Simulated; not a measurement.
**KF (model cell, started as wurtzite): phonons and vibrational spectra**

Task: relax KF (model cell, started as wurtzite), then find its harmonic phonons.

Main program and level: unnamed code; DFT r2SCAN, scalar-relativistic, plane waves, PAW; PAW set soft_1.

This is a report of a sequence of runs, with most program output left out.

The structure was built from a prototype and need not be the compound's stable phase.

### 1. Starting point

Symmetry: P6_3mc, No. 186, hexagonal system. Conventional cell: a = 4.160 Å, b = 4.160 Å, c = 6.793 Å, α = 90.00°, β = 90.00°, γ = 120.00°. Nearest to K lie 4 F at 2.55 Å. Nearest to F lie 4 K at 2.55 Å. Farther neighbours and most contacts between anions are not listed.

### 2. Relaxation

Harmonic phonons are second derivatives at a point where the forces vanish, and they are wanted at zero stress, so atoms and cell are relaxed first.

input.yaml

```yaml
crystal:
  lattice:
    - [4.15989, 0.0, 0.0]
    - [-2.07994, 3.60257, 0.0]
    - [0.0, 0.0, 6.7931]
  atoms:
    - { symbol: K, position: [0.333333, 0.666667, 0.0] }
    - { symbol: K, position: [0.666667, 0.333333, 0.5] }
    - { symbol: F, position: [0.333333, 0.666667, 0.375] }
    - { symbol: F, position: [0.666667, 0.333333, 0.875] }
kpoints:
  mp_grid: { grid: [6, 6, 4] }
hamiltonian:
  xc: r2scan
  pseudopotentials: { kind: paw, paw: { folder: soft_1 } }
scf:
  occupations: { method: gaussian, width: 0.02 }
output:
  forces: true
  stress: true
  eigenvalues: true
  write_density: true
  write_potential: true
  elf: true
  volumetric_format: npy
relax:
  adjacent_minimum: "off"
  f_tol: 0.005
  max_steps: 80
  cell: { stress_tol: 0.05 }
```

Started as:

```console
dft run input.yaml --threads 4 --pin off --max-ram 10240MiB --backend cpu --events-out ev --progress --plain --runs-dir out
```

It took 36 s on 4 threads of Arm Neoverse V1, shared host; peak memory 0.54 GiB; 2.3 min of CPU time.

The steps of the relaxation:

```tsv
step	energy less that of the first step (eV)	largest force component (eV/Å)	pressure (GPa)	volume (Å³)
1	0.0000	0.0332	-0.12	101.80
2	-0.0055	0.0221	-0.03	101.33
3	-0.0268	0.0457	-0.02	100.29
4	-0.0601	0.1293	-0.22	99.01
5	-0.1425	0.1215	-0.91	97.99
6	-0.2194	0.2110	-0.21	93.43
7	-0.1806	0.4453	1.14	90.17
8	-0.2545	0.0090	0.02	91.94
9	-0.2545	0.0005	0.00	91.99
10*	-0.2524	0.0005	-0.02	91.99
```

Relaxation steps marked * repeat the geometry before them on a plane-wave basis chosen anew for their cell, so energy and pressure can jump there. Relaxation step 7 was tried and not accepted.

The run keeps the 12 symmetry operations that it works with, so distortions that break them were not tested.

```tsv
cell as run	before	after	change
a (Å)	4.160	4.486	+7.8 %
b (Å)	4.160	4.486	+7.8 %
c (Å)	6.793	5.278	-22.3 %
volume (Å³/atom)	25.45	23.00	-9.6 %
```

The atoms that moved most (Å, as changes of fractional coordinates times the final cell):

```tsv
atom	dx	dy	dz	length
F4	0.000	0.000	0.330	0.330
K1	0.000	0.000	-0.330	0.330
K2	0.000	0.000	-0.330	0.330
F3	0.000	0.000	0.330	0.330
```

This step gave:

| Property | Result |
| --- | --- |
| pressure | -0.02331 GPa |
| gap on the k-mesh | 5.961 eV |
| volume per atom | 23.00 Å³ |
| direct gap on mesh | 5.961 eV |

ELF in the ac plane at fractional y = 0.333, with atoms of K and F within 0.2 Å of it. It is the smooth field of the valence electrons, not physical close to the nuclei.

Ten even steps from '0' (0.01) to '9' (0.87), each cell a mean:
```
01320058867961
01320058878861
00110037899851
00000013555420
00000000000000
00000002444200
00110037999840
01320069999971
01320179978982
01320169989982
01210048999961
00000014777520
00000000011000
00000001233210
00100036788630
01210048989851
```
Columns run along a (4.5 Å), rows up along c (5.3 Å). Atoms in or near the plane, at fractional coordinates: K at (0.67, 0.44), F at (0.67, 0.94).

Electrostatic potential energy in the ac plane at fractional y = 0.333, with atoms of K and F within 0.2 Å of it. With pseudopotentials it is smooth inside the atoms' cores, unlike the true potential.

Ten even steps from '_' (-40 eV) to '@' (8 eV), each cell a mean:
```
@@@@@@@@@@@@@@##..____++@@@@
@@@@@@@@@@@@@@%%::__..**@@@@
@@@@@@@@@@@@@@@@##++**@@@@@@
@@@@@@@@@@@@@@@@@@@@@@@@@@@@
@@@@@@@@@@@@@@@@@@@@@@@@@@@@
@@@@@@@@@@@@@@@@%%%%%%%%@@@@
@@@@@@@@@@@@%%##++====##%%@@
@@@@@@@@@@@@%%++..____--##@@
@@@@@@@@@@@@##--______::**%%
@@@@@@@@@@@@##==______::##@@
@@@@@@@@@@@@%%**--::--++%%@@
@@@@@@@@@@@@@@%%##**##%%@@@@
@@@@@@@@@@@@@@@@@@@@@@@@@@@@
@@@@@@@@@@@@@@@@@@@@@@@@@@@@
@@@@@@@@@@@@@@@@@@##%%@@@@@@
@@@@@@@@@@@@@@@@==::--##@@@@
```
Columns run along a (4.5 Å; values clipped at the 3rd and 97th percentile), rows up along c (5.3 Å). Atoms in or near the plane, at fractional coordinates: K at (0.67, 0.44), F at (0.67, 0.94).

Valence density in the ac plane at fractional y = 0.333, with atoms of K and F within 0.2 Å of it. It is the smooth field of the valence electrons, not physical close to the nuclei.

Ten steps, logarithmic in the rise over the least value, from '_' (0 e/Å³) to '@' (12 e/Å³), each cell a mean:
```
____..______::++%%@@@@**--..
____________::==##@@%%++::..
____________..--++**++--..__
______________..::--::..____
________________......______
______________..::::::..____
____________..--++++++--::__
____________::++**####++--..
__________..--++######**==..
__________..--++######**--..
____________::==++****==::__
______________::--==--::..__
________________........____
______________....::::..____
____________..::==++==::..__
____________::==**%%##==::__
```
Columns run along a (4.5 Å), rows up along c (5.3 Å). Atoms in or near the plane, at fractional coordinates: K at (0.67, 0.44), F at (0.67, 0.94).

In this step the volume went from 25.45 to 23.00 Å³/atom.

### 3. Relaxation

The relaxation is repeated from its end on the same settings, as a check that it has come to rest.

input.yaml, the sections that differ from step 2:

```yaml
crystal:
  lattice:
    - [4.4861981936, -3.1132e-06, 0.0]
    - [-2.2430964007, 3.8851631587, 0.0]
    - [0.0, 0.0, 5.278005719]
  atoms:
    - { symbol: K, position: [0.3333333333, 0.6666666667, -0.0624767776] }
    - { symbol: K, position: [0.6666666667, 0.3333333333, 0.4375232224] }
    - { symbol: F, position: [0.3333333333, 0.6666666667, 0.4374767776] }
    - { symbol: F, position: [0.6666666667, 0.3333333333, 0.9374767776] }
output:
  forces: true
  stress: true
  eigenvalues: true
# kpoints, hamiltonian, scf, relax: as in step 2
```

Elapsed: 6.2 s, on 4 threads; peak memory 0.53 GiB; 23 s of CPU time.

Little changed from the start: no atom moved by 0.005 Å and no cell edge by 0.1 %.

Numbers from this step:

- pressure: -0.02330 GPa

In this step the volume went from 23.00 to 23.00 Å³/atom.

### 4. Tight relaxation

Phonons need a cell at rest on their own settings, so the relaxation is repeated with tight tolerances on forces and stress on the k mesh and occupations of the first response run.

Changes to input.yaml since step 3:

```diff
@@ -16,3 +16,3 @@
 scf:
-  occupations: { method: gaussian, width: 0.02 }
+  occupations: { method: fixed }
 output:
@@ -23,4 +23,4 @@
   adjacent_minimum: "off"
-  f_tol: 0.005
-  max_steps: 80
-  cell: { stress_tol: 0.05 }
+  f_tol: 0.001
+  max_steps: 60
+  cell: { stress_tol: 0.01 }
```

The job ended after 8.7 s (4 threads; peak memory 0.53 GiB; 33 s of CPU time).

Little changed from the start: no atom moved by 0.005 Å and no cell edge by 0.1 %.

A gap read on the k-mesh alone can miss the band edges.

This step gave:

| Property | Result |
| --- | --- |
| pressure | 2.49e-4 GPa |
| gap on the k-mesh | 5.963 eV |
| volume per atom | 22.98 Å³ |
| direct gap on mesh | 5.963 eV |

The largest force component left is 0.11 meV/Å and the pressure is 0.000 GPa, within the tolerances set. The cell now holds 22.98 Å³/atom. Within 0.01 Å the structure now has space group P6_3/mmc, not the P6_3mc of the start.

### 5. Zone-centre response

The zone centre comes first: it holds the modes that light can see, as far as symmetry allows. The response to a homogeneous field gives the Born charges and the dielectric tensor.

input.yaml, the sections that differ from step 4:

```yaml
crystal:
  lattice:
    - [4.4855025974, -3.1127e-06, 0.0]
    - [-2.242748603, 3.8845607544, 0.0]
    - [0.0, 0.0, 5.2753189452]
  atoms:
    - { symbol: K, position: [0.3333333333, 0.6666666667, -0.0624943822] }
    - { symbol: K, position: [0.6666666667, 0.3333333333, 0.4375056178] }
    - { symbol: F, position: [0.3333333333, 0.6666666667, 0.4374943822] }
    - { symbol: F, position: [0.6666666667, 0.3333333333, 0.9374943822] }
output:
  eigenvalues: true
phonons:
  method: dfpt
  dielectric: true
  rigid_motions: translations
# kpoints, hamiltonian, scf: as in step 4
# relax: removed
```

Elapsed: 1.7 min, on 4 threads; peak memory 8 GiB; 6.6 min of CPU time.

Numbers from this step:

- sum-rule residual before enforcement: 2.71e-4 eV/Å²
- miss of the charge sum rule: 4.16e-5 e
- point group: 6/mmm
- highest optical mode at the zone centre (no LO-TO term): 217.7 cm⁻¹
- lowest optical zone-centre mode: 87.34 cm⁻¹
- mean high-frequency dielectric constant: 1.755
- largest Born charge (third of the trace): 1.091 e
- mean static dielectric constant: 4.022
- top of the zone-centre spectrum with the field: 321.3 cm⁻¹

Without the LO-TO term. Patterns of degenerate modes are one choice out of their space. The modes at Γ (shares of kinetic energy by element, %):

```tsv
mode	frequency (cm⁻¹)	symmetry	K %	F %
1	0.0	acoustic	67	33
2	0.0	acoustic	67	33
3	0.0	acoustic	67	33
4	87.3	E2g	68	32
5	87.3	E2g	68	32
6	153.4	B1g	74	26
7	202.2	A2u	33	67
8	212.8	E2g	32	68
9	212.8	E2g	32	68
10	214.7	E1u	33	67
11	214.7	E1u	33	67
12	217.7	B1g	26	74
```

Displacements in mode 4 (87.3 cm⁻¹), the largest set to 1:
```
K1   0.00 -1.00  0.00
K2   0.00  1.00  0.00
F3   0.00  0.98  0.00
F4   0.00 -0.98  0.00
```

Displacements in mode 8 (212.8 cm⁻¹), the largest set to 1:
```
K1   0.00 -0.47  0.00
K2   0.00  0.47  0.00
F3   0.00 -1.00  0.00
F4   0.00  1.00  0.00
```

Optical modes at the zone centre, without and with the macroscopic field of the longitudinal modes; each column is sorted by frequency, so a row need not hold one and the same mode. Modes with and without the field, by row:

```tsv
rank among optical modes	no field (cm⁻¹)	q along (1, 0, 0) (cm⁻¹)	q along (0, 0, 1) (cm⁻¹)
1	87.3	87.3	87.3
2	87.3	87.3	87.3
3	153.4	153.4	153.4
4	202.2	202.2	212.8
5	212.8	212.8	212.8
6	212.8	212.8	214.7
7	214.7	214.7	214.7
8	214.7	217.7	217.7
9	217.7	316.5	321.3
```

Born charge (rows field, columns displacement) (e), principal values of the symmetric part by kind of site:

```tsv
atom	atoms with these values	low	middle	high	mean
K1	2	1.06	1.06	1.15	1.09
F3	2	-1.15	-1.06	-1.06	-1.09
```

In full for K1:

```
1.06 0.00 0.00
0.00 1.06 0.00
0.00 0.00 1.15
```

High-frequency dielectric tensor:

```
1.74 0.00 0.00
0.00 1.74 0.00
0.00 0.00 1.78
```

Static dielectric tensor (ions relaxed, fixed cell):

```
3.79 0.00 0.00
0.00 3.79 0.00
0.00 0.00 4.49
```

Transverse modes. Infrared lines, with heights relative to the strongest:

```tsv
position (cm⁻¹)	label	relative intensity
87	E2g	0.0
153	B1g	0.0
202	A2u	59
213	E2g	0.0
215	E1u	100
218	B1g	0.0
```

Before it was imposed, the acoustic sum rule was missed by 2.7e-4 eV/Å² and the charge sum rule by 4.2e-5 e. Small misses are needed for a sound result but don't prove that mesh and cutoff are converged. The lowest optical mode is real, 87.3 cm⁻¹.

### 6. The dispersion

Stability and thermal properties need the whole zone. Linear response on a 3×3×2 q mesh gives force constants as far as a supercell of that size would, and the tensors from the zone-centre run are typed in so that the long-range dipole term is interpolated apart.

input.yaml, the sections that differ from step 5:

```yaml
phonons:
  method: dfpt
  qmesh: [3, 3, 2]
  temperatures: { t_max: 1000, t_step: 50 }
  qpath:
    path:
      - [[0.0, 0.0, 0.0], [0.5, 0.0, 0.0], [0.33333333, 0.33333333, 0.0], [0.0, 0.0, 0.0], [0.0, 0.0, 0.5], [0.5, 0.0, 0.5], [0.33333333, 0.33333333, 0.5], [0.0, 0.0, 0.5]]
      - [[0.5, 0.0, 0.5], [0.5, 0.0, 0.0]]
      - [[0.33333333, 0.33333333, 0.5], [0.33333333, 0.33333333, 0.0]]
    npoints: 10
  non_analytic_term:
    high_frequency_dielectric_tensor: [[1.7439, 0.0, 0.0], [0.0, 1.7439, 0.0], [0.0, 0.0, 1.7777]]
    born_effective_charges:
      - { species: K, tensor: [[1.0611, 0.0, 0.0], [0.0, 1.0611, 0.0], [0.0, 0.0, 1.1506]] }
      - { species: K, tensor: [[1.0611, 0.0, 0.0], [0.0, 1.0611, 0.0], [0.0, 0.0, 1.1506]] }
      - { species: F, tensor: [[-1.0611, 0.0, 0.0], [0.0, -1.0611, 0.0], [0.0, 0.0, -1.1506]] }
      - { species: F, tensor: [[-1.0611, 0.0, 0.0], [0.0, -1.0611, 0.0], [0.0, 0.0, -1.1506]] }
    source: "zone-centre run at this cell"
# crystal, kpoints, hamiltonian, scf, output: as in step 5
```

Wall time 14 min (4 threads); peak memory 8.5 GiB; 55 min of CPU time.

This step gave:

| Quantity | Value |
| --- | --- |
| sum-rule residual before enforcement | 2.07e-4 eV/Å² |
| lowest frequency on the path | 0 cm⁻¹ |
| highest frequency on the path or at a solved wavevector | 321.3 cm⁻¹ |
| mean frequency | 165.2 cm⁻¹ |
| Debye temperature (second moment) | 330 K |
| logarithmic mean frequency | 148.8 cm⁻¹ |
| lowest mode on the q mesh (acoustic modes at Γ apart) | 23.94 cm⁻¹ |
| zero-point energy per atom | 30.73 meV |
| heat capacity at 300 K | 23.51 J/(mol atoms K) |
| vibrational entropy at 300 K | 34.1 J/(mol atoms K) |

Frequencies (cm⁻¹) solved at each irreducible wavevector; negative means imaginary. Frequencies by wavevector, by row:

```tsv
q in reciprocal lattice units	star	mode 1	mode 2	mode 3	mode 4	mode 10	mode 11	mode 12
0 0 0	1	0	0	0	87.3	214.7	214.7	217.7
0 0 -0.5	1	62.5	62.5	62.5	62.5	214.1	262	262
0 0.3333 0	6	23.9	61.5	107.6	108.5	211.9	214.4	277.8
0 0.3333 -0.5	6	78.7	78.7	114.6	114.6	209.4	261.5	261.5
0.3333 0.3333 0	2	60.1	97.4	97.4	147.4	213.7	223.3	223.3
0.3333 0.3333 -0.5	2	117	117	121.7	121.7	207.8	244.2	244.2
```

Interpolated from a 3×3×2 q mesh, with the LO-TO term (at Γ the limit along the path; where Γ stands inside the path, tables give the limit on arrival). The phonon branches at the labelled points (cm⁻¹):

```tsv
point	branch 1	branch 2	branch 3	branch 4	branch 9	branch 10	branch 11	branch 12
Γ	0	0	0	87	213	215	218	316
halfway	19	47	84	99	212	212	216	294
M	29	80	115	119	211	212	233	240
halfway	47	84	110	136	211	212	231	232
K	60	97	97	147	210	214	223	223
halfway	31	54	92	113	211	212	215	286
Γ	0	0	0	87	213	215	218	316
halfway	34	34	81	81	215	215	218	306
A	62	62	62	62	214	214	262	262
halfway	73	73	101	101	211	211	266	266
L	85	85	123	123	207	207	251	251
halfway	101	101	122	122	208	208	248	248
H	117	117	122	122	208	208	244	244
halfway	83	83	105	105	211	211	264	264
A	62	62	62	62	214	214	262	262
jump to L	85	85	123	123	207	207	251	251
halfway	51	99	110	126	203	210	247	247
M	29	80	115	119	211	212	233	240
jump to H	117	117	122	122	208	208	244	244
halfway	83	110	110	151	204	212	238	238
K	60	97	97	147	210	214	223	223
```

Tetrahedra on a 18×18×12 mesh, mean over bins of 5 cm-1. Interpolated from a 3×3×2 q mesh. Table of phonon density of states by wavenumber; read off at these points:

```tsv
wavenumber (cm⁻¹)	phonon density of states (1/cm⁻¹/cell)
2	9.0e-5
12	0.00237
18	0.0044
28	0.0109
38	0.0174
48	0.0215
52	0.0237
62	0.0279
72	0.033
82	0.0434
88	0.0495
98	0.0489
108	0.0502
112	0.0557
118	0.0740
122	0.0552
132	0.0453
142	0.0291
148	0.0306
158	0.0414
162	0.0621
168	0.0515
178	0.0217
182	0.0249
192	0.0643
202	0.131
212	0.256
218	0.0332
228	0.0244
238	0.0275
242	0.0344
252	0.0344
262	0.0209
272	0.0161
278	0.0143
288	0.0112
298	0.00849
308	0.00555
312	0.00373
322	0
```

The partial phonon density of states has structure finer than the step of the table below, so its rows give means over 10 cm⁻¹, whole bins alone (the curve runs from -10 to 339 cm⁻¹). Peaks (cm⁻¹: height): F 209.4: 0.180; K 119.4: 0.0542, 161.1: 0.0454, 209.4: 0.0756.

Phonopy on the run's constants, 15x15x11 mesh, Gaussian sigma 2.5 cm-1. Interpolated from a 3×3×2 q mesh. Partial phonon density of states against wavenumber; means over each step; values in 1/cm⁻¹/cell:

```tsv
wavenumber (cm⁻¹)	F	K
0	8.2e-5	1.7e-4
10	6.1e-4	0.00126
20	0.00200	0.00411
30	0.00435	0.00887
40	0.00608	0.0125
50	0.00724	0.0152
60	0.00836	0.0180
70	0.00970	0.0217
80	0.0123	0.0289
90	0.0138	0.0348
100	0.0127	0.0364
110	0.0123	0.0422
120	0.0115	0.0524
130	0.00918	0.0442
140	0.00643	0.0231
150	0.00679	0.0256
160	0.00969	0.0395
170	0.0108	0.0328
180	0.0160	0.0127
190	0.0403	0.0165
200	0.0730	0.0301
210	0.148	0.0623
220	0.0356	0.00960
230	0.0228	0.00223
240	0.0287	0.00258
250	0.0309	0.00348
260	0.0203	0.00442
270	0.0132	0.00396
280	0.00925	0.00329
290	0.00789	0.00316
300	0.00549	0.00241
310	0.00316	0.00147
320	5.1e-4	2.4e-4
330	9.0e-7	3.0e-7
```

Harmonic thermodynamic functions per atom, from the density of states. Interpolated from a 3×3×2 q mesh. Thermodynamic functions, by row:

```tsv
T (K)	F_vib (meV/atom)	S (J/mol-atom/K)	C_V (J/mol-atom/K)
0	30.73	0	0
50	30.11	3.662	6.975
100	26.21	11.5	15.8
200	6.94	24.85	21.91
300	-23.88	34.1	23.51
400	-62.93	40.96	24.12
500	-108.3	46.38	24.41
600	-158.7	50.84	24.57
700	-213.4	54.64	24.67
800	-271.8	57.94	24.73
900	-333.4	60.85	24.78
1000	-397.9	63.46	24.81
```

Harmonic mean-square displacement, third of the trace. Interpolated from a 3×3×2 q mesh. Mean square displacements, by row:

```tsv
T (K)	K1 U_eq (Å²)	K2 U_eq (Å²)	F3 U_eq (Å²)	F4 U_eq (Å²)
0	0.00405	0.00405	0.00577	0.00577
100	0.00973	0.00973	0.01131	0.01131
300	0.02663	0.02663	0.02896	0.02896
600	0.05276	0.05276	0.05688	0.05688
```

Symmetry leaves 6 wavevectors to solve. The lowest mode among them, the acoustic zeros apart, lies at q = (0, 0.333, 0) and is real, 23.9 cm⁻¹.

### 7. Isotope substitution

An isotope changes the mass and not the force constants, so no new electronic calculation is needed; the shifts show which modes move this element.

The same force constants with the mass of K changed from 39.098 to 40.962 u (phonopy, no LO-TO term). Both lists are sorted by frequency; levels can cross, so a row need not hold one and the same mode. Modes under 3 cm⁻¹ are left out. Isotope shifts, by row, the first 40 of 45 rows:

```tsv
q	rank	natural mass (cm⁻¹)	changed mass (cm⁻¹)
0 0 0	4	87.34	85.95
0 0 0	5	87.34	85.95
0 0 0	6	153.4	150.7
0 0 0	7	202.2	200.7
0 0 0	8	212.8	211.2
0 0 0	9	212.8	211.2
0 0 0	10	214.7	213.1
0 0 0	11	214.7	213.1
0 0 0	12	217.7	216.4
0 0 -0.5	1	62.52	61.53
0 0 -0.5	2	62.52	61.53
0 0 -0.5	3	62.52	61.53
0 0 -0.5	4	62.52	61.53
0 0 -0.5	5	152.6	149.7
0 0 -0.5	6	152.6	149.7
0 0 -0.5	7	214.1	212.5
0 0 -0.5	8	214.1	212.5
0 0 -0.5	9	214.1	212.5
0 0 -0.5	10	214.1	212.5
0 0 -0.5	11	262	260.8
0 0 -0.5	12	262	260.8
0 0.3333 0	1	23.94	23.57
0 0.3333 0	2	61.47	60.5
0 0.3333 0	3	107.6	105.9
0 0.3333 0	4	108.5	106.6
0 0.3333 0	5	129.4	127.2
0 0.3333 0	6	154.3	151.1
0 0.3333 0	7	205.6	204.1
0 0.3333 0	8	207	205.4
0 0.3333 0	9	211.2	209.8
0 0.3333 0	10	211.9	211.6
0 0.3333 0	11	214.4	213
0 0.3333 0	12	277.8	276.1
0 0.3333 -0.5	1	78.66	77.41
0 0.3333 -0.5	2	78.66	77.41
0 0.3333 -0.5	3	114.6	112.2
0 0.3333 -0.5	4	114.6	112.2
0 0.3333 -0.5	5	164.4	161.4
0 0.3333 -0.5	6	164.4	161.4
0 0.3333 -0.5	7	189.9	189.1
```

A mode of this element alone would shift by -2.30 %. The highest zone-centre frequency without the field goes from 217.7 to 216.4 cm⁻¹ (-0.6 %). The product of the frequency ratios over all optical modes at Γ is 0.912; the product rule, (m/m′)^(3k/2) (M′/M)^(3/2) with k = 2 such atoms and M the mass of the cell, gives 0.912.

### 8. Outcome

| Property | Result |
| --- | --- |
| space group after relaxation (within 0.01 Å) | P6_3/mmc |
| volume per atom | 23.0 Å³ |
| gap on the k-mesh | 5.96 eV |
| highest optical mode at the zone centre (no LO-TO term) | 218 cm⁻¹ |
| top of the zone-centre spectrum with the field | 321 cm⁻¹ |
| lowest optical zone-centre mode | 87.3 cm⁻¹ |
| mean high-frequency dielectric constant | 1.76 |
| mean static dielectric constant | 4.02 |
| largest Born charge (third of the trace) | 1.09 e |
| lowest mode on the q mesh (acoustic modes at Γ apart) | 23.9 cm⁻¹ |
| highest frequency on the path or at a solved wavevector | 321 cm⁻¹ |
| zero-point energy per atom | 30.7 meV |
| heat capacity at 300 K | 23.5 J/(mol atoms K) |
| vibrational entropy at 300 K | 34.1 J/(mol atoms K) |
| Debye temperature (second moment) | 330 K |
| imaginary modes on the 3×3×2 q mesh | none |

**Reading.** The structure is a minimum as far as tested: no mode is imaginary at the 6 irreducible wavevectors of the 3×3×2 mesh, and the softest away from the acoustic zeros lies at 24 cm⁻¹. Without the field, the optical modes at Γ span 87 to 218 cm⁻¹. The highest mode in this list at Γ, 217.7 cm⁻¹, is mostly motion of F (74 % of the kinetic energy). With the macroscopic field of the longitudinal modes the top of the zone-centre spectrum lies at 321 cm⁻¹, against 218 cm⁻¹ without it. Lattice motion raises the mean dielectric constant from 1.755 to 4.022. The strongest infrared line is at 215 cm⁻¹. The relaxed cell left the space group of the starting entry, even within 0.1 Å, so it may not be the phase that the entry, or a measurement on it, describes. The program warns that the interpolation holds no quadrupole term, so branches close to Γ can be off in this crystal. The starting cell was built on a prototype and not taken from a measurement, so the phase need not exist. These are harmonic frequencies at zero temperature: anharmonic shifts, linewidths and thermal expansion are left out.

[Logs are printed without paths, hosts, clocks, repeated set-up lines and the standing remarks that a program may print on its own settings, such as how far it seeks lower states.]

[Hosts, paths, dates, database ids (printed as entryN), source tags and the programs' standing remarks are cut or masked in the printed files.]
